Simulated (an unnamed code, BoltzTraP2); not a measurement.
## NaLaTe2 (invented, CuAu-ordered zincblende type): polar coupling, polarons and model mobilities: linear response at Γ

unnamed code; DFT PBEsol, scalar-relativistic, plane waves, PAW.

The response to fields and displacements at Γ gives ε∞, the Born charges and the optical modes.

The input, input.yaml:

```yaml
crystal:
  lattice:
    - [5.00846144, 0.0, 0.0]
    - [0.0, 5.00846144, 0.0]
    - [0.0, 0.0, 7.1685807815]
  atoms:
    - { symbol: Na, position: [0.0, 0.0, 0.0] }
    - { symbol: La, position: [0.5, 0.5, 0.5] }
    - { symbol: Te, position: [0.0, 0.5, 0.2540236538] }
    - { symbol: Te, position: [0.5, 0.0, 0.7459763462] }
kpoints:
  mp_grid: { grid: [6, 6, 4] }
hamiltonian:
  xc: pbesol
scf:
  occupations: { method: fixed }
output:
  eigenvalues: true
phonons:
  method: dfpt
  dielectric: true
  rigid_motions: translations
```

Started as:

```sh
$ dft run input.yaml --threads 2 --pin off --max-ram 5120MiB --backend cpu --events-out ev --progress --plain --runs-dir out
```

Q: Predict the Born charge.

Neutrality makes the Born charges add up to zero. The most electronegative element, Te, alone carries negative charge. Symmetry leaves 3 kinds of site among the 4 atoms, and equivalent atoms share their principal values.

ε∞:

```
5.08 0.00 0.00
0.00 5.08 0.00
0.00 0.00 4.34
```

ε₀ (ions relaxed, fixed cell):

```
7.98 0.00 0.00
0.00 7.98 0.00
0.00 0.00 6.60
```

Born charge (rows field, columns displacement) (e), principal values of the symmetric part by kind of site:

```
atom  atoms with these values    low  middle   high   mean
 Na1                        1   0.98    0.98   1.45   1.13
 La2                        1   1.94    3.38   3.38   2.90
 Te3                        2  -3.15   -1.70  -1.20  -2.02
```

In full for La2:

```
3.38 0.00 0.00
0.00 3.38 0.00
0.00 0.00 1.94
```

Transverse modes. Lines of the infrared spectrum (strongest = 100):

```
position (cm⁻¹)  label  IR intensity ((D/A)^2/amu), degenerate modes summed, relative
             26      E                                                            0.1
            102     A1                                                            0.0
            138      E                                                             21
            141     B2                                                             47
            144      E                                                            100
            151     B2                                                            0.1
```

No LO-TO term; unit eigenvectors of the mass-weighted matrix. Modes at Γ, with each element's share of the kinetic energy:

```
mode  frequency (cm⁻¹)  symmetry  Na %  La %  Te %
   1               0.0         -     6    33    61
   2               0.0         -     6    33    61
   3               0.0         -     6    33    61
   4              25.7         E     9    17    74
   5              25.7         E     9    17    74
   6             102.3        A1     0     0   100
   7             137.9         E    85     0    15
   8             137.9         E    85     0    15
   9             140.8        B2    60    14    26
  10             144.2         E     0    50    50
  11             144.2         E     0    50    50
  12             150.8        B2    35    53    13
```

Displacements in mode 5 (25.7 cm⁻¹), the largest set to 1:
```
Na1  0.96 -0.19  0.00
La2 -0.53  0.10  0.00
Te3 -0.60 -0.20  0.00
Te4  1.00  0.12  0.00
```

Displacements in mode 10 (144.2 cm⁻¹), the largest set to 1:
```
Na1  0.23  0.00  0.00
La2  0.96  0.00  0.00
Te3 -1.00  0.00  0.00
Te4 -0.08  0.00  0.00
```

Measured cost: 88 s on 2 threads of AMD EPYC 9R45 (Zen 5), shared host (unnamed code, DFPT phonons, PBEsol, NaLaTe2, 4 atoms, k-mesh 6×6×4, cutoff 420 eV).

[Launcher and loader lines and one remark on files are left out of these logs.]

[Logs are printed without paths, hosts, clocks, repeated set-up lines and the standing remarks that a program may print on its own settings, such as how far it seeks lower states.]

[Hosts, paths, dates, database ids (printed as entryN), source tags and the programs' standing remarks are cut or masked in the printed files.]
